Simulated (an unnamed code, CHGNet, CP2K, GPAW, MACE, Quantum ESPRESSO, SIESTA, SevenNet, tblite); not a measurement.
# The unslipped end of a generalised stacking fault on (110) of a KCl-RbCl solid solution (80 atoms) in CP2K, part 2 of 2

How do the settings of CP2K change the result for the unslipped end of a generalised stacking fault on (110) of a KCl-RbCl solid solution (80 atoms)? A plane-wave run serves as the yardstick.

Program: CP2K 2026.2; the method stands at each step. Banners, paths, timers and routine set-up lines are dropped from the logs unmarked, and long logs keep their key lines alone; longer cuts are marked.

So far. Step 2 (PBE, DZVP-MOLOPT-SR, 600/50 Ry, diagonalisation): Forces lie 7.5 % from the reference's. Step 3 (PBE, TZV2P-UZH, 600/50 Ry, diagonalisation): Against the first run (7.5 %), the force difference from the reference is 5.9 %, with 2080 basis functions against 1080; this set comes with other potentials too, so the change isn't the basis's alone.

### Step 4. PBE, DZVP-MOLOPT-SR, 300/50 Ry, diagonalisation

Method: Kohn-Sham DFT, PBE, GTH-PBE pseudopotentials, Gaussian and plane waves, DZVP-MOLOPT-SR-GTH, diagonalisation.

The input, input.inp:

```
&GLOBAL
  PROJECT cell
  RUN_TYPE ENERGY_FORCE
  PRINT_LEVEL LOW
&END GLOBAL
&FORCE_EVAL
  METHOD QS
  STRESS_TENSOR ANALYTICAL
  &DFT
    BASIS_SET_FILE_NAME BASIS_MOLOPT
    POTENTIAL_FILE_NAME GTH_POTENTIALS
    &MGRID
      CUTOFF 300
      REL_CUTOFF 50
    &END MGRID
    &QS
      EPS_DEFAULT 1.0E-12
    &END QS
    &SCF
      SCF_GUESS ATOMIC
      EPS_SCF 1.0E-06
      MAX_SCF 200
      ADDED_MOS 52
      &DIAGONALIZATION
        ALGORITHM STANDARD
      &END DIAGONALIZATION
      &SMEAR ON
        METHOD FERMI_DIRAC
        ELECTRONIC_TEMPERATURE [K] 580
      &END SMEAR
      &MIXING
        METHOD BROYDEN_MIXING
        ALPHA 0.15
        NBROYDEN 8
      &END MIXING
      &PRINT
        &RESTART OFF
        &END RESTART
      &END PRINT
    &END SCF
    &XC
      &XC_FUNCTIONAL PBE
      &END XC_FUNCTIONAL
    &END XC
    &PRINT
      &MULLIKEN ON
      &END MULLIKEN
      &HIRSHFELD ON
        SHAPE_FUNCTION DENSITY
      &END HIRSHFELD
      &MO ON
        EIGENVALUES T
        OCCUPATION_NUMBERS T
        MO_INDEX_RANGE 309 332
        &EACH
          QS_SCF 0
        &END EACH
        ADD_LAST NUMERIC
      &END MO
    &END PRINT
  &END DFT
  &SUBSYS
    &CELL
      A 7.33940 0.00000 0.00000
      B 0.00000 10.37948 0.00000
      C 0.00000 0.00000 26.04870
    &END CELL
    &COORD
      SCALED
[... 80 atom lines left out: the same atoms as in the first run ...]
    &END COORD
    &KIND Rb
      BASIS_SET DZVP-MOLOPT-SR-GTH-q9
      POTENTIAL GTH-PBE-q9
    &END KIND
    &KIND Cl
      BASIS_SET DZVP-MOLOPT-SR-GTH-q7
      POTENTIAL GTH-PBE-q7
    &END KIND
    &KIND K
      BASIS_SET DZVP-MOLOPT-SR-GTH-q9
      POTENTIAL GTH-PBE-q9
    &END KIND
  &END SUBSYS
  &PRINT
    &FORCES ON
    &END FORCES
    &STRESS_TENSOR ON
    &END STRESS_TENSOR
  &END PRINT
&END FORCE_EVAL
```

Run with:

```
$ OMP_NUM_THREADS=2 cp2k.psmp -i input.inp > output.txt
```

Numbers of over 12 decimals in the logs are rounded to 6 here.

Output:

```text
CP2K| version string:                                       CP2K version 2026.2
 CP2K| Input file name                                                 input.inp
 GLOBAL| Basis set file name                                        BASIS_MOLOPT
 GLOBAL| Potential file name                                      GTH_POTENTIALS
 GLOBAL| Run type                                                   ENERGY_FORCE
 GLOBAL| Total number of message passing processes                             1
 GLOBAL| Number of threads for this process                                    2
 TOTAL NUMBERS AND MAXIMUM NUMBERS
  Total number of            - Atomic kinds:                                   3
                             - Atoms:                                         80
[... lines left out ...]
                        Smear method:                                FERMI_DIRAC
[... lines left out ...]
 Number of electrons:                                                        640
[... lines left out ...]
  Step     Update method    Convergence         Total energy    Change
[... lines left out ...]
  *** SCF run converged in    21 steps ***
[... lines left out ...]
  Fermi energy:                                                 0.236228
  Total energy:                                             -1680.310466
  Total energy (extrapolated to T->0):                      -1680.310466
[... lines left out ...]
 MO| E(Fermi):            0.236228 a.u.          6.428085 eV
[... lines left out ...]
 !-----------------------------------------------------------------------------!
 !-----------------------------------------------------------------------------!
                           Hirshfeld Charges
  #Atom  Element  Kind  Ref Charge     Population                    Net charge
      1       Rb     1       9.000          8.753                         0.247
      2       Cl     2       7.000          7.234                        -0.234
      3       K      3       9.000          8.762                         0.238
[...]
79       Rb     1       9.000          8.762                         0.238
     80       Cl     2       7.000          7.241                        -0.241
  Total Charge                                                            0.000
 !-----------------------------------------------------------------------------!
 ENERGY| Total FORCE_EVAL ( QS ) energy [hartree]          -1680.310474
 FORCES| Atomic forces [hartree/bohr]
 FORCES|   Atom     x               y               z               |f|
 FORCES|      1 -4.17450756E-03 -1.08865438E-03  2.45258574E-03   4.96254557E-03
 FORCES|      2 -1.53655791E-03 -3.99866050E-03 -1.40574586E-03   4.50848283E-03
 FORCES|      3  2.52921246E-03 -3.75189610E-04  1.86620032E-03   3.16549941E-03
[...]
FORCES|     79 -3.54220935E-03  4.92217488E-04  1.24379409E-03   3.78636355E-03
 FORCES|     80 -4.23081116E-05 -1.22850848E-03  8.32290350E-03   8.41318879E-03
 FORCES| Sum     8.78733323E-05 -3.66942268E-05  3.98722201E-04
 FORCES| Total atomic force                                       4.09936071E-04
 STRESS| Analytical stress tensor [bar]
 STRESS|                        x                   y                   z
 STRESS|      x        7.45816111228E+04   4.05939414707E+01   2.41271675793E+02
 STRESS|      y        4.05939414707E+01   5.11868442806E+04  -8.95167475387E+01
 STRESS|      z        2.41271675793E+02  -8.95167475387E+01   4.71427235201E+04
 STRESS| 1/3 Trace                                             5.76370596412E+04
```

Numbers from this run, and their distance from the reference:

```yaml
r_m_s_force_component: 0.1426 eV/Å
r_m_s_difference_of_force_components: 10.18 meV/Å
longest_difference_of_force_vectors: 36.76 meV/Å
force_difference_over_r_m_s_force: 7.659 %
slope_of_forces_against_the_reference_s: 1.073
correlation_of_force_components: 0.9998
spacing_of_highest_filled_and_lowest_empty_level: 5.515 eV
gap_difference: 0.0093 eV
pressure: 5.764 GPa
pressure_difference: 0.3777 GPa
energy_less_the_same_level_run_s: -0.0083 meV/atom
r_m_s_force_difference_from_the_same_level_run: 1.277 meV/Å
```

This is a coarse setting, run to see what it loses.

Against the first run (7.5 %), the force difference from the reference is 7.7 %: the change moves forces by 1.3 meV/Å r.m.s., so most of the difference comes from elsewhere.

### Step 5. PBE, DZVP-MOLOPT-SR, 420/50 Ry, diagonalisation

Method: Kohn-Sham DFT, PBE, GTH-PBE pseudopotentials, Gaussian and plane waves, DZVP-MOLOPT-SR-GTH, diagonalisation.

input.inp, as its differences from that of step 4:

```diff
@@ -12,3 +12,3 @@
     &MGRID
-      CUTOFF 300
+      CUTOFF 420
       REL_CUTOFF 50
@@ -67,6 +67,6 @@
     &END CELL
-    &COORD
-      SCALED
-[... 80 atom lines left out: the same atoms as in the first run ...]
-    &END COORD
+    &TOPOLOGY
+      COORD_FILE_NAME structure.xyz
+      COORD_FILE_FORMAT XYZ
+    &END TOPOLOGY
     &KIND Rb
```

The input, structure.xyz:

```xyz
80

[... 80 atom lines left out: the same atoms as in the first run ...]
```

Output:

```text
CP2K| version string:                                       CP2K version 2026.2
 CP2K| Input file name                                                 input.inp
 GLOBAL| Basis set file name                                        BASIS_MOLOPT
 GLOBAL| Potential file name                                      GTH_POTENTIALS
 GLOBAL| Run type                                                   ENERGY_FORCE
 GLOBAL| Total number of message passing processes                             1
 GLOBAL| Number of threads for this process                                    2
 TOTAL NUMBERS AND MAXIMUM NUMBERS
  Total number of            - Atomic kinds:                                   3
                             - Atoms:                                         80
[... lines left out ...]
                        Smear method:                                FERMI_DIRAC
[... lines left out ...]
 Number of electrons:                                                        640
[... lines left out ...]
  Step     Update method    Convergence         Total energy    Change
[... lines left out ...]
  *** SCF run converged in    21 steps ***
[... lines left out ...]
  Fermi energy:                                                 0.236228
  Total energy:                                             -1680.310456
  Total energy (extrapolated to T->0):                      -1680.310456
[... lines left out ...]
 MO| E(Fermi):            0.236228 a.u.          6.428087 eV
[... lines left out ...]
 !-----------------------------------------------------------------------------!
 !-----------------------------------------------------------------------------!
                           Hirshfeld Charges
  #Atom  Element  Kind  Ref Charge     Population                    Net charge
      1       Rb     1       9.000          8.753                         0.247
      2       Cl     2       7.000          7.234                        -0.234
      3       K      3       9.000          8.762                         0.238
[...]
79       Rb     1       9.000          8.762                         0.238
     80       Cl     2       7.000          7.241                        -0.241
  Total Charge                                                            0.000
 !-----------------------------------------------------------------------------!
 ENERGY| Total FORCE_EVAL ( QS ) energy [hartree]          -1680.310464
 FORCES| Atomic forces [hartree/bohr]
 FORCES|   Atom     x               y               z               |f|
 FORCES|      1 -4.25282426E-03 -1.05507238E-03  2.38779905E-03   4.99011785E-03
 FORCES|      2 -1.53808617E-03 -3.99909905E-03 -1.40539521E-03   4.50928353E-03
 FORCES|      3  2.49794153E-03 -3.68957912E-04  1.88730558E-03   3.15242196E-03
[...]
FORCES|     79 -3.52283457E-03  4.59404420E-04  1.15739024E-03   3.73643787E-03
 FORCES|     80 -4.28671832E-05 -1.22895028E-03  8.32462892E-03   8.41496304E-03
 FORCES| Sum    -6.05052190E-05 -7.57701288E-05 -3.79919937E-05
 FORCES| Total atomic force                                       1.04141181E-04
 STRESS| Analytical stress tensor [bar]
 STRESS|                        x                   y                   z
 STRESS|      x        7.45793864373E+04   4.05397476466E+01   2.41105772780E+02
 STRESS|      y        4.05397476466E+01   5.11872136616E+04  -8.96190124790E+01
 STRESS|      z        2.41105772780E+02  -8.96190124790E+01   4.71407020845E+04
 STRESS| 1/3 Trace                                             5.76357673945E+04
```

Compared with the plane-wave run:

* r.m.s. force component: 0.1425 eV/Å
* r.m.s. difference of force components: 10.02 meV/Å
* longest difference of force vectors: 34.53 meV/Å
* force difference over r.m.s. force: 7.54 %
* slope of forces against the reference's: 1.072
* correlation of force components: 0.9998
* gap (highest filled to lowest empty level): 5.515 eV
* gap difference: 0.0093 eV
* pressure: 5.764 GPa
* pressure difference: 0.3776 GPa
* energy less the same-level run's: -0.005 meV/atom
* r.m.s. force difference from the same-level run: 0.63 meV/Å

Against the first run (7.5 %), the force difference from the reference is 7.5 %: the change moves forces by 0.63 meV/Å r.m.s., so most of the difference comes from elsewhere.

### Step 6. PBE+D3, DZVP-MOLOPT-SR, 600/50 Ry, diagonalisation

Method: Kohn-Sham DFT, PBE+D3, GTH-PBE pseudopotentials, Gaussian and plane waves, DZVP-MOLOPT-SR-GTH, diagonalisation.

input.inp, as its differences from that of step 5:

```diff
@@ -12,4 +12,5 @@
     &MGRID
-      CUTOFF 420
+      CUTOFF 600
       REL_CUTOFF 50
+      NGRIDS 5
     &END MGRID
@@ -43,2 +44,10 @@
       &END XC_FUNCTIONAL
+      &VDW_POTENTIAL
+        POTENTIAL_TYPE PAIR_POTENTIAL
+        &PAIR_POTENTIAL
+          TYPE DFTD3
+          PARAMETER_FILE_NAME dftd3.dat
+          REFERENCE_FUNCTIONAL PBE
+        &END PAIR_POTENTIAL
+      &END VDW_POTENTIAL
     &END XC
@@ -67,6 +76,29 @@
     &END CELL
-    &TOPOLOGY
-      COORD_FILE_NAME structure.xyz
-      COORD_FILE_FORMAT XYZ
-    &END TOPOLOGY
+    &COORD
+      Rb 0.06539 0.01495 25.92497
+      Cl 1.83698 0.02439 2.56111
+      K 3.64687 0.02429 25.89814
+      Cl 5.53552 10.36869 2.61112
+      K 7.32112 5.20323 25.90726
+      Cl 1.79133 5.16109 2.55303
+      K 3.57267 5.19317 25.93018
+      Cl 5.51827 5.15891 2.57543
+      K 7.33089 2.57619 2.55355
+      Cl 1.87720 2.57037 5.18812
+      Rb 3.68276 2.58792 2.62701
+      Cl 5.50374 2.54619 5.15165
+      K 7.30674 10.36796 5.17327
+      Cl 1.82964 0.05387 7.74402
+      Rb 3.69091 0.01505 5.20609
+      Cl 5.47637 10.37242 7.77788
+      K 0.01945 7.74548 2.66504
+      Cl 1.81210 7.80402 5.21886
+      K 3.67374 7.85758 2.59002
+      Cl 5.53405 7.82685 5.19776
+[... 56 atom lines left out ...]
+      K 7.31063 7.79893 23.32791
+      Cl 1.84006 7.80537 25.92653
+      Rb 3.71175 7.76053 23.31489
+      Cl 5.51204 7.77298 25.86454
+    &END COORD
     &KIND Rb
```

Output:

```text
CP2K| version string:                                       CP2K version 2026.2
 CP2K| Input file name                                                 input.inp
 GLOBAL| Basis set file name                                        BASIS_MOLOPT
 GLOBAL| Potential file name                                      GTH_POTENTIALS
 GLOBAL| Run type                                                   ENERGY_FORCE
 GLOBAL| Total number of message passing processes                             1
 GLOBAL| Number of threads for this process                                    2
[... lines left out ...]
                        Smear method:                                FERMI_DIRAC
[... lines left out ...]
 Number of electrons:                                                        640
[... lines left out ...]
  Step     Update method    Convergence         Total energy    Change
[... lines left out ...]
  *** SCF run converged in    21 steps ***
[... lines left out ...]
  Fermi energy:                                                 0.236228
  Total energy:                                             -1680.996836
  Total energy (extrapolated to T->0):                      -1680.996836
[... lines left out ...]
 MO| E(Fermi):            0.236228 a.u.          6.428086 eV
[... lines left out ...]
     80       Cl     2       7.000          7.241                        -0.241
  Total Charge                                                            0.000
 !-----------------------------------------------------------------------------!
 ENERGY| Total FORCE_EVAL ( QS ) energy [hartree]          -1680.996844
 FORCES| Atomic forces [hartree/bohr]
 FORCES|   Atom     x               y               z               |f|
 FORCES|      1 -4.10212184E-03 -9.03348954E-04  2.33560998E-03   4.80609165E-03
 FORCES|      2 -1.51670223E-03 -3.95502363E-03 -1.41536203E-03   4.46607738E-03
 FORCES|      3  2.42005380E-03 -3.09655652E-04  1.74497691E-03   2.99958188E-03
[...]
FORCES|     79 -3.34951204E-03  5.05738778E-04  1.10900157E-03   3.56439154E-03
 FORCES|     80  8.98973265E-06 -1.29702582E-03  8.26025871E-03   8.36147300E-03
 FORCES| Sum    -1.26083709E-05 -2.42576398E-06 -3.50362859E-06
 FORCES| Total atomic force                                       1.33090481E-05
 STRESS| Analytical stress tensor [bar]
 STRESS|                        x                   y                   z
 STRESS|      x        6.91261079860E+04   3.92453869358E+01   2.25631182662E+02
 STRESS|      y        3.92453869358E+01   4.57004145587E+04  -5.40669748067E+01
 STRESS|      z        2.25631182662E+02  -5.40669748067E+01   4.17906313561E+04
 STRESS| 1/3 Trace                                             5.22057179669E+04
```

Compared with the plane-wave run:

```
r.m.s. force component                           : 0.1396 eV/Å
r.m.s. difference of force components            : 8.125 meV/Å
longest difference of force vectors              : 30.12 meV/Å
force difference over r.m.s. force               : 6.114 %
slope of forces against the reference's          : 1.05
correlation of force components                  : 0.9994
gap (highest filled to lowest empty level) : 5.515 eV
gap difference                                   : 0.0093 eV
pressure                                         : 5.221 GPa
pressure difference                              : -0.1654 GPa
```

Against the first run (7.5 %), the force difference from the reference is 6.1 %; another functional landing nearer a PBE reference means that errors partly cancel.

### Step 7. The ladder

Differences are against the plane-wave reference, forces as r.m.s. over components; share is that over the reference's r.m.s. force, slope the least-squares factor from reference forces to these. Total energies of different programs have different zeros and aren't compared.

```
                                                          run  Δ force, r.m.s. (meV/Å)  share (%)  slope  Δ pressure (GPa)  Δ gap (eV)  cores
                                                    reference                        -          -      -                 -           -      4
         CP2K PBE, DZVP-MOLOPT-SR, 600/50 Ry, diagonalisation                     10.0       7.55  1.072             0.377      0.0093      2
              CP2K PBE, TZV2P-UZH, 600/50 Ry, diagonalisation                     7.81       5.88  1.053             0.287     -0.0149      2
CP2K PBE, DZVP-MOLOPT-SR, 300/50 Ry, diagonalisation (coarse)                     10.2       7.66  1.073             0.378      0.0093      2
CP2K PBE, DZVP-MOLOPT-SR, 420/50 Ry, diagonalisation (coarse)                     10.0       7.54  1.072             0.378      0.0093      2
      CP2K PBE+D3, DZVP-MOLOPT-SR, 600/50 Ry, diagonalisation                     8.12       6.11  1.050            -0.165      0.0093      2
```

Rows marked coarse were listed beforehand as settings not expected to be converged; some can still land near the reference.

Mean charges by element (e), by run and scheme:

```
                                                    run     scheme     Rb     Cl      K
   CP2K PBE, DZVP-MOLOPT-SR, 600/50 Ry, diagonalisation   Mulliken  +0.47  -0.52  +0.55
   CP2K PBE, DZVP-MOLOPT-SR, 600/50 Ry, diagonalisation  Hirshfeld  +0.24  -0.23  +0.23
        CP2K PBE, TZV2P-UZH, 600/50 Ry, diagonalisation   Mulliken  +0.65  -0.77  +0.82
        CP2K PBE, TZV2P-UZH, 600/50 Ry, diagonalisation  Hirshfeld  +0.25  -0.24  +0.24
   CP2K PBE, DZVP-MOLOPT-SR, 420/50 Ry, diagonalisation   Mulliken  +0.47  -0.52  +0.55
   CP2K PBE, DZVP-MOLOPT-SR, 420/50 Ry, diagonalisation  Hirshfeld  +0.24  -0.23  +0.23
CP2K PBE+D3, DZVP-MOLOPT-SR, 600/50 Ry, diagonalisation   Mulliken  +0.47  -0.52  +0.55
CP2K PBE+D3, DZVP-MOLOPT-SR, 600/50 Ry, diagonalisation  Hirshfeld  +0.24  -0.23  +0.23
```

Within one program, basis, potentials and functional, energies share a zero. Each run against its twin at the usual cutoff or grid and solver:

```
                                                 run                                        twin  Δ energy (meV/atom)  Δ force, r.m.s. (meV/Å)
CP2K PBE, DZVP-MOLOPT-SR, 300/50 Ry, diagonalisation  DZVP-MOLOPT-SR, 600/50 Ry, diagonalisation              -0.0083                     1.28
CP2K PBE, DZVP-MOLOPT-SR, 420/50 Ry, diagonalisation  DZVP-MOLOPT-SR, 600/50 Ry, diagonalisation               -0.005                     0.63
```

### Step 8. What came out

| Item | Value |
| --- | --- |
| nearest in forces | CP2K PBE, TZV2P-UZH, 600/50 Ry, diagonalisation, 5.9 % |

**Reading.** The PBE runs in local orbitals, coarse settings apart, differ by 5.9 % (CP2K PBE, TZV2P-UZH, 600/50 Ry, diagonalisation) to 7.5 % (CP2K PBE, DZVP-MOLOPT-SR, 600/50 Ry, diagonalisation); basis, grid and potentials can all enter. Rows with another functional or a dispersion term differ by 6.1 % (CP2K PBE+D3, DZVP-MOLOPT-SR, 600/50 Ry, diagonalisation), which mixes the change of model with differences of basis and potentials. Runs with settings chosen to be coarse differ by 7.5 % (CP2K PBE, DZVP-MOLOPT-SR, 420/50 Ry, diagonalisation) to 7.7 % (CP2K PBE, DZVP-MOLOPT-SR, 300/50 Ry, diagonalisation), their programs' other errors included. PBE gaps agree with the reference's 5.51 eV within 0.015 eV. These are spacings on the run's k-points, which needn't hold the band edges. Charges hang on scheme and program or settings: among these rows the mean for K runs from +0.23 to +0.82 e. The reference's pressure holds the uncorrected Pulay stress of its 45 Ry basis, so small pressure differences, and their order, may be the reference's own error. The host structure and its lattice constant were typed by rule, without a check against the phase diagram. The reference's pressure of 5.4 GPa says that the cell would expand at this level of theory. The electronic-structure runs sample only Γ, in a cell whose shortest periodic width is 7 Å.

[Also dropped from logs without a mark: logging warnings of Python, and SIESTA's first energy breakdown and zero terms.]

[Logs are printed without paths, hosts, clocks, repeated set-up lines and the standing remarks that a program may print on its own settings, such as how far it seeks lower states.]

[Hosts, paths, dates, database ids (printed as entryN), source tags and the programs' standing remarks are cut or masked in the printed files.]

[This study's Quantum ESPRESSO runs used version 7.5.]
